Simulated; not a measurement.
## Screening in C2S3 (P2_1/c)

How strongly does C2S3 (P2_1/c) screen? Routes: perturbation theory, a sum over states and the RPA step of G0W0.

Method: linear response on PBE, plane waves, PAW.

## (1) The starting structure

Symmetry: P2_1/c, No. 14, monoclinic system. Conventional cell: a = 5.805 Å, b = 6.638 Å, c = 10.779 Å, α = 90.00°, β = 109.17°, γ = 90.00°. C has 1 C at 1.37 Å and 2 S at 1.73 Å nearest. C has 3 S at 1.65 to 1.75 Å nearest. Nearest to S lie 2 C at 1.73 to 1.75 Å. Nearest to S lie 2 C at 1.73 to 1.74 Å. S has 1 C at 1.65 Å nearest. Farther neighbours and most contacts between anions are not listed.

Geometry: measured cell, ions relaxed with PBE. The runs that relaxed it are not among those shown.

## (2) Response to a homogeneous field

ε∞ sets how strongly the crystal screens. Perturbation theory gives it with local fields and without a sum over empty bands.

This step: dielectric response by perturbation theory, PBE, plane waves, PAW; PAW set soft_1.

The input, input.yaml:

```yaml
crystal:
  lattice:
    - [5.805, 0.0, 0.0]
    - [0.0, 6.6377, 0.0]
    - [-3.5391430821, 0.0, 10.1819277854]
  atoms:
    - { symbol: C, position: [0.4275340412, 0.9956591813, 0.0389019337] }
    - { symbol: C, position: [0.5724659588, 0.4956591813, 0.4610980663] }
    - { symbol: C, position: [0.5724659588, 0.0043408187, 0.9610980663] }
    - { symbol: C, position: [0.4275340412, 0.5043408187, 0.5389019337] }
    - { symbol: C, position: [0.2857765633, 0.3123523348, 0.8947240389] }
    - { symbol: C, position: [0.7142234367, 0.8123523348, 0.6052759611] }
    - { symbol: C, position: [0.7142234367, 0.6876476652, 0.1052759611] }
    - { symbol: C, position: [0.2857765633, 0.1876476652, 0.3947240389] }
    - { symbol: S, position: [0.2143970329, 0.1860506622, 0.019479966] }
    - { symbol: S, position: [0.7856029671, 0.6860506622, 0.480520034] }
    - { symbol: S, position: [0.7856029671, 0.8139493378, 0.980520034] }
    - { symbol: S, position: [0.2143970329, 0.3139493378, 0.519479966] }
    - { symbol: S, position: [0.5239473935, 0.2046179098, 0.852551854] }
    - { symbol: S, position: [0.4760526065, 0.7046179098, 0.647448146] }
    - { symbol: S, position: [0.4760526065, 0.7953820902, 0.147448146] }
    - { symbol: S, position: [0.5239473935, 0.2953820902, 0.352551854] }
    - { symbol: S, position: [0.1369031152, 0.5137988273, 0.8191576789] }
    - { symbol: S, position: [0.8630968848, 0.0137988273, 0.6808423211] }
    - { symbol: S, position: [0.8630968848, 0.4862011727, 0.1808423211] }
    - { symbol: S, position: [0.1369031152, 0.9862011727, 0.3191576789] }
kpoints:
  mp_grid: { grid: [4, 4, 2] }
hamiltonian:
  xc: pbe
  pseudopotentials: { kind: paw, paw: { folder: soft_1 } }
scf:
  occupations: { method: fixed }
dielectric: {}
```

Launch:

```console
$ dft run input.yaml --threads 2 --pin off --max-ram 92160MiB --backend cuda --events-out ev --progress --plain --runs-dir out --devices 1 --max-vram 13GiB
```

Numbers of over 12 decimals in the logs are rounded to 6 here.

The log of the run:

```text
GPUs: using 1 of 1 available (devices: 1).
Engine: dft, x86_64-unknown-linux-gnu
Pseudopotentials: kind: paw
Pseudopotential: C, paw, valence charge 4, recommended cutoff 420 eV (normal), soft_1/C.paw
Pseudopotential: S, paw, valence charge 6, recommended cutoff 420 eV (normal), soft_1/S.paw
Functional definition: PBE
  parameter kappa = 0.804
  parameter beta = 0.066725
  exchange = pbe_x(kappa = kappa, mu = beta*pi^2/3)
  correlation = pbe_c(beta = beta)
device memory: the entry about to start is reckoned to put 3.6 GiB on a device that reports 46.5 GiB free (of which the cap on the GPU budget leaves the run 13.0 GiB)
GPU FFT provider: cuFFT
GPU libraries: cuBLAS 13.8.2, cuFFT 12.4.0, cuSOLVER 12.3.4
Crystal: 20 atoms, lattice volume = 392.328 Å³
Basis set: ecut = 420 eV, 7669 PW (Γ), exchange–correlation on 80×96×160 points (8 copies of the dense FFT grid, shifted against one another)
Bands: 72, of which v1, the nominal top of the filled ones, is band 52 counted from 1 (51 counted from 0)
Symmetry: 4 space group operations
k-points: 20 of 32 (irreducible under 1 space group operation, time reversal used)
Non-local potential: C, projectors of the file, l = 0: 2, l = 1: 2, l = 2: 1
Non-local potential: S, projectors of the file, l = 0: 2, l = 1: 2, l = 2: 1
PAW form: soft (Blöchl's): semilocal exchange-correlation on the pseudo side does not see the compensation charge
PAW one-centre angular grid: C, 110 points (default); XC on 64 Gauss nodes
PAW one-centre angular grid: S, 110 points (default); XC on 64 Gauss nodes
Initial density: superposition of atomic densities (chi_scale 0.1, normalization cell, long waves kept (reshape's long-wave potential 0.01 eV rms))
Initial wavefunctions: pseudopotential atomic-orbital guess
GPU buffer pool allocated for 153600 grid points (all kernels)
GPU transforms: local potential and band sums: pruned to the plane-wave sphere, on 40×45×75
Functional: x = pbe(κ = 0.804, μ = 0.219515), c = pbe(β = 0.066725)
SCF iter   1: F=—  HF=-12831.862665 eV  |F-HF|=—  |Δ(HF+E_count)|=         —  Δρ=6.92e-2  dr2=2.35e1  ethr=3.10e-3  ⟨swp⟩=5.0  Hψ=6109  notcnv=0  defer=339
preconditioner: auto → Resta (q_TF=auto, 2.187 Å⁻¹)  ε∞=3.9  [insulator: Δε(μ)=1.697 eV  Ē_g=11.075 eV  n_scr=64 (ndim 8)  ℏωp=18.7 eV  f_vac=0.008  ε∞_Penn≈3.9]
SCF iter   2: F=—  HF=-12825.973003 eV  |F-HF|=—  |Δ(HF+E_count)|=    5.89e0  Δρ=2.79e-2  dr2=1.98e0  ethr=3.10e-3  ⟨swp⟩=3.0  Hψ=2868  notcnv=0  defer=318
SCF iter   3: F=—  HF=-12825.541331 eV  |F-HF|=—  |Δ(HF+E_count)|=   4.32e-1  Δρ=1.19e-2  dr2=3.80e-1  ethr=1.91e-3  ⟨swp⟩=2.2  Hψ=1799  notcnv=0  defer=357
SCF iter   4: F=—  HF=-12825.512886 eV  |F-HF|=—  |Δ(HF+E_count)|=   2.84e-2  Δρ=2.87e-3  dr2=4.80e-2  ethr=3.66e-4  ⟨swp⟩=2.4  Hψ=2050  notcnv=0  defer=359
SCF iter   5: F=—  HF=-12825.510369 eV  |F-HF|=—  |Δ(HF+E_count)|=   2.52e-3  Δρ=1.04e-3  dr2=3.75e-3  ethr=4.61e-5  ⟨swp⟩=2.5  Hψ=2165  notcnv=0  defer=360
SCF iter   6: F=—  HF=-12825.514289 eV  |F-HF|=—  |Δ(HF+E_count)|=   3.92e-3  Δρ=2.43e-4  dr2=3.25e-4  ethr=3.61e-6  ⟨swp⟩=2.0  Hψ=2009  notcnv=0  defer=360
SCF iter   7: F=—  HF=-12825.514733 eV  |F-HF|=—  |Δ(HF+E_count)|=   4.44e-4  Δρ=9.70e-5  dr2=7.16e-5  ethr=3.13e-7  ⟨swp⟩=2.0  Hψ=1934  notcnv=0  defer=360
SCF iter   8: F=—  HF=-12825.514765 eV  |F-HF|=—  |Δ(HF+E_count)|=   3.20e-5  Δρ=3.18e-5  dr2=6.73e-6  ethr=6.88e-8  ⟨swp⟩=2.0  Hψ=1911  notcnv=0  defer=316
SCF iter   9: F=—  HF=-12825.514461 eV  |F-HF|=—  |Δ(HF+E_count)|=   3.04e-4  Δρ=7.87e-6  dr2=3.37e-7  ethr=6.47e-9  ⟨swp⟩=2.0  Hψ=2115  notcnv=0  defer=316
SCF iter  10: F=—  HF=-12825.514461 eV  |F-HF|=—  |Δ(HF+E_count)|=   5.41e-7  Δρ=2.11e-6  dr2=2.41e-8  ethr=3.24e-10  ⟨swp⟩=2.0  Hψ=2152  notcnv=0  defer=316
SCF iter  11: F=—  HF=-12825.514461 eV  |F-HF|=—  |Δ(HF+E_count)|=   2.27e-8  Δρ=7.56e-7  dr2=3.72e-9  ethr=2.31e-11  ⟨swp⟩=2.0  Hψ=2162  notcnv=0  defer=316
SCF iter  12: F=—  HF=-12825.514461 eV  |F-HF|=—  |Δ(HF+E_count)|=  4.89e-10  Δρ=2.32e-7  dr2=2.99e-10  ethr=3.58e-12  ⟨swp⟩=2.0  Hψ=2004  notcnv=0  defer=316
SCF iter  13: F=-12825.514461 eV  HF=-12825.514461 eV  |F-HF|=1.27e-11  |Δ(HF+E_count)|=  2.58e-10  Δρ=7.06e-8  dr2=2.64e-11  ethr=1.00e-12  ⟨swp⟩=15.5  Hψ=8508  notcnv=0
SCF 1 converged in 13 iterations: F = -12825.514461 eV  dr2 = 2.64e-11
  greatest PAW one-centre occupation: 0.866 electrons in one spin orbital (limit 2), on the S atom at site 15 (counted from 0), in its partial waves of l = 0
the response reads at least the filled bands of the reference SCF and the lowest empty band at each k-point, and that SCF's band table does not vouch for those bands. The notice of the band table in this run's record says why
device memory: the entry about to start is reckoned to put 1.4 GiB on a device that reports 49.0 GiB free (of which the cap on the GPU budget leaves the run 12.8 GiB)
NSCF: frozen V_eff on 1 k-points
device memory: the entry about to start is reckoned to put 1.4 GiB on a device that reports 58.7 GiB free (of which the cap on the GPU budget leaves the run 12.8 GiB)
NSCF: frozen V_eff on 1 k-points
device memory: the entry about to start is reckoned to put 0.1 GiB (of the 0.3 GiB reckoned in all, the device holds 0.2 GiB already) on a device that reports 59.0 GiB free (of which the cap on the GPU budget leaves the run 12.8 GiB)
device memory: the entry about to start is reckoned to put 3.2 GiB (of the 3.4 GiB reckoned in all, the device holds 0.2 GiB already) on a device that reports 59.0 GiB free (of which the cap on the GPU budget leaves the run 12.8 GiB)
DFPT response loops at Γ: preconditioner auto → Resta (q_TF=auto, 2.187 Å⁻¹)  ε∞=6.1 (no band partly filled); β = 1.00, the filter's whole step (`scf.mixing.beta` (0.50) is not read by the response loops at its default; to damp them type it under 1.00, their step now; it binds the ground state too); Broyden in place of MSR1
── the response to a field inside a basis, on 4×4×2 k-points: an SCF that follows is theirs, and a resumed run solves both again ──
device memory: the entry about to start is reckoned to put 0.7 GiB on a device that reports 53.0 GiB free (of which the cap on the GPU budget leaves the run 12.8 GiB)
GPU FFT provider: cuFFT
GPU libraries: cuBLAS 13.8.2, cuFFT 12.4.0, cuSOLVER 12.3.4
Bands: 53, of which v1, the nominal top of the filled ones, is band 52 counted from 1 (51 counted from 0)
k-points: 8 of 32
Initial density: handed on by an earlier stage of this run
Initial wavefunctions: pseudopotential atomic-orbital guess (no wavefunctions were taken with the density)
GPU buffer pool allocated for 153600 grid points (all kernels)
GPU transforms: band sums: pruned to the plane-wave sphere, on 40×45×75
Eigensolver: Dense (8 Hₖ)
SCF iter   1: F=—  HF=-12825.223872 eV  |F-HF|=—  |Δ(HF+E_count)|=         —  Δρ=4.58e-4  dr2=2.65e-4  ethr=1.00e-1
preconditioner: auto → Resta (q_TF=auto, 2.187 Å⁻¹)  ε∞=5.4  [insulator: Δε(μ)=1.700 eV  Ē_g=9.150 eV  n_scr=64 (ndim 8)  ℏωp=19.1 eV  f_vac=0.027  ε∞_Penn≈5.4]
SCF iter   2: F=—  HF=-12825.224001 eV  |F-HF|=—  |Δ(HF+E_count)|=   1.28e-4  Δρ=2.48e-4  dr2=8.06e-5  ethr=2.55e-7
SCF iter   3: F=—  HF=-12825.224058 eV  |F-HF|=—  |Δ(HF+E_count)|=   5.79e-5  Δρ=2.74e-5  dr2=4.40e-6  ethr=7.75e-8
SCF iter   4: F=—  HF=-12825.224058 eV  |F-HF|=—  |Δ(HF+E_count)|=   2.92e-7  Δρ=9.76e-6  dr2=5.96e-7  ethr=4.23e-9
SCF iter   5: F=—  HF=-12825.224058 eV  |F-HF|=—  |Δ(HF+E_count)|=   2.35e-7  Δρ=3.99e-6  dr2=1.08e-7  ethr=5.73e-10
SCF iter   6: F=-12825.224058 eV  HF=-12825.224058 eV  |F-HF|=8.23e-9  |Δ(HF+E_count)|=   1.39e-8  Δρ=1.05e-6  dr2=6.20e-9  ethr=1.04e-10
SCF 1 converged in 6 iterations: F = -12825.224058 eV  dr2 = 6.20e-9
  greatest PAW one-centre occupation: 0.866 electrons in one spin orbital (limit 2), on the S atom at site 12 (counted from 0), in its partial waves of l = 0
device memory: the entry about to start is reckoned to put 0.1 GiB (of the 0.2 GiB reckoned in all, the device holds 0.1 GiB already) on a device that reports 55.3 GiB free (of which the cap on the GPU budget leaves the run 12.7 GiB)
device memory: the entry about to start is reckoned to put 3.4 GiB (of the 3.5 GiB reckoned in all, the device holds 0.1 GiB already) on a device that reports 55.4 GiB free (of which the cap on the GPU budget leaves the run 12.4 GiB)
DFPT response loops at Γ: preconditioner auto → Resta (q_TF=auto, 2.187 Å⁻¹)  ε∞=5.9 (no band partly filled); β = 1.00, the filter's whole step (`scf.mixing.beta` (0.50) is not read by the response loops at its default; to damp them type it under 1.00, their step now; it binds the ground state too); Broyden in place of MSR1
SCF converged after 13 iterations
Free energy (F): -12825.514461 eV
Harris-Foulkes:  -12825.514461 eV  (|F-HF|=1.27e-11)
Internal energy: -12825.514461 eV  (E = F + TS)
E sigma→0 (E₀):  -12825.514461 eV
Fermi energy:    3.707862 eV
--- Per-component energies (eV) ---
  E_band       = -384.049181
  E_kinetic    = 1955.299364
  E_local      = -3974.048703  (includes V_loc(G=0)·N_el)
  E_nonlocal   = 606.008140
  E_hartree    = 1322.642967
  E_xc         = -1431.170424
  E_vxc        = -1439.479703  (∫ρ·V_xc dr)
  E_paw        = -8101.570488  (= ΣΔE_a)
  E_vpaw       = -177.114346  (= ΣTr[D̂ρ^β])
  E_aug_tail   = 0.000138  (compensation charges beyond the density's cutoff)
  E_ewald      = -3202.675455
  E_smearing   = -0.000000  (= −TS)
  E_closure    = -0.000000  (closes the sum)
  Σ components = -12825.514461   (vs F -12825.514461, Δ=0.00e0)
--- Band table (eV; the first three rows and the last of 20) ---
  k-point 0: bands = [... 48 lower, 2.9779, 3.2728, 3.3386, 3.5280, 5.2999, 5.9293, 6.0122, 6.0948, ... 16 higher]
  k-point 1: bands = [... 48 lower, 3.1304, 3.1304, 3.5056, 3.5056, 5.5710, 5.5710, 6.1756, 6.1756, ... 16 higher]
  k-point 2: bands = [... 48 lower, 2.9932, 3.2831, 3.3624, 3.6030, 5.4721, 5.8572, 6.0773, 6.0994, ... 16 higher]
  k-point 19: bands = [... 48 lower, 2.9501, 2.9501, 3.4778, 3.4778, 5.4815, 5.4815, 5.7377, 5.7377, ... 16 higher]
--- Dielectric response (ions clamped): 3 representative field directions + reference, inside a basis on a mesh of 32 k-points (Σ response iterations 18) ---
  ε∞ (high-frequency dielectric tensor):
        4.522586    -0.000000    -0.254396
       -0.000000     5.273392     0.000000
       -0.254396     0.000000     4.777804
  Born effective charges Z* (e; rows j = field, columns β = displacement):
    site 0:
        -0.25662   -0.09458    0.23860
         0.01721    0.03566   -0.11111
         0.19067   -0.09257   -0.13988
    site 1:
        -0.25662    0.09458    0.23860
        -0.01721    0.03566    0.11111
         0.19067    0.09257   -0.13988
    site 2:
        -0.25662   -0.09458    0.23860
         0.01721    0.03566   -0.11111
         0.19067   -0.09257   -0.13988
    site 3:
        -0.25662    0.09458    0.23860
        -0.01721    0.03566    0.11111
         0.19067    0.09257   -0.13988
    site 4:
         0.54902   -0.61746    0.00466
        -0.84332    1.70719   -1.23141
         0.30418   -1.48041    0.70493
    site 5:
         0.54902    0.61746    0.00466
         0.84332    1.70719    1.23141
         0.30418    1.48041    0.70493
    site 6:
         0.54902   -0.61746    0.00466
        -0.84332    1.70719   -1.23141
         0.30418   -1.48041    0.70493
    site 7:
         0.54902    0.61746    0.00466
         0.84332    1.70719    1.23141
         0.30418    1.48041    0.70493
    site 8:
         0.50667   -0.02565   -0.22343
        -0.60824   -0.04128    0.91053
         0.35183    0.34278   -0.21965
    site 9:
         0.50667    0.02565   -0.22343
         0.60824   -0.04128   -0.91053
         0.35183   -0.34278   -0.21965
    site 10:
         0.50667   -0.02565   -0.22343
        -0.60824   -0.04128    0.91053
         0.35183    0.34278   -0.21965
    site 11:
         0.50667    0.02565   -0.22343
         0.60824   -0.04128   -0.91053
         0.35183   -0.34278   -0.21965
    site 12:
        -0.04915    0.17876   -0.00319
[...]
site 13:
[...]
site 14:
[...]
site 15:
[...]
site 16:
        -0.74992    0.43264   -0.01664
         0.45705   -1.66420    0.74471
        -0.14406    0.94459   -1.05651
    site 17:
        -0.74992   -0.43264   -0.01664
        -0.45705   -1.66420   -0.74471
        -0.14406   -0.94459   -1.05651
    site 18:
        -0.74992    0.43264   -0.01664
         0.45705   -1.66420    0.74471
        -0.14406    0.94459   -1.05651
    site 19:
        -0.74992   -0.43264   -0.01664
        -0.45705   -1.66420   -0.74471
        -0.14406   -0.94459   -1.05651
  Z* charge neutrality: 2.749e-2 e pre-enforcement
  solved inside a basis spanned on kpoints, on 4×4×2 k-points, its susceptibility summed on 8×6×4: ε∞ is read to err by 2.4e-2, Z* by 1.2e-2 e (field_mesh: kpoints solves on kpoints); Z* is corrected for what the basis lacks
```

It took 73 s on 1 × NVIDIA H100 80GB HBM3 (shared by 6 runs) with 2 threads of AMD EPYC 7R13 (Zen 3), shared host; peak memory 3.6 GiB; 1.8 min of CPU time.

Reading the cycles: dr2 is the Hartree energy of the density residual (eV), the measure of convergence; HF is the Harris–Foulkes estimate of the energy, which meets the free energy F at convergence.

This step gave:

| Property | Result |
| --- | --- |
| stated error of ε∞ | 0.024 |

One over ε∞ averages 0.21, somewhat under the quarter of exact exchange in PBE0.

High-frequency dielectric tensor:

```
 4.52  0.00 -0.25
 0.00  5.27  0.00
-0.25  0.00  4.78
```

Born effective charge (e), principal values of the symmetric part by kind of site:

| atom | atoms with these values | low | middle | high | mean |
| --- | --- | --- | --- | --- | --- |
| C1 | 4 | -0.42 | -0.07 | 0.14 | -0.12 |
| C5 | 4 | -0.35 | 0.46 | 2.86 | 0.99 |
| S9 | 4 | -0.81 | 0.33 | 0.73 | 0.08 |
| S13 | 4 | -0.54 | 0.31 | 0.86 | 0.21 |
| S17 | 4 | -2.36 | -0.76 | -0.35 | -1.16 |

In full for C1:

```
-0.26 -0.09  0.24
 0.02  0.04 -0.11
 0.19 -0.09 -0.14
```

(Part 1 of 2 ends here.)

[Paths, hosts, dates, memory and timing lines, banners, echoed tables and standing remarks are left out of the program output.]

[Logs are printed without paths, hosts, clocks, repeated set-up lines and the standing remarks that a program may print on its own settings, such as how far it seeks lower states.]

[Runs of the session that timed out or met a known fault of the program may be left out.]

[Cells called generated may have been cut or substituted from an entry of the Crystallography Open Database or the Materials Project.]

[Hosts, paths, dates, database ids (printed as entryN), source tags and the programs' standing remarks are cut or masked in the printed files.]
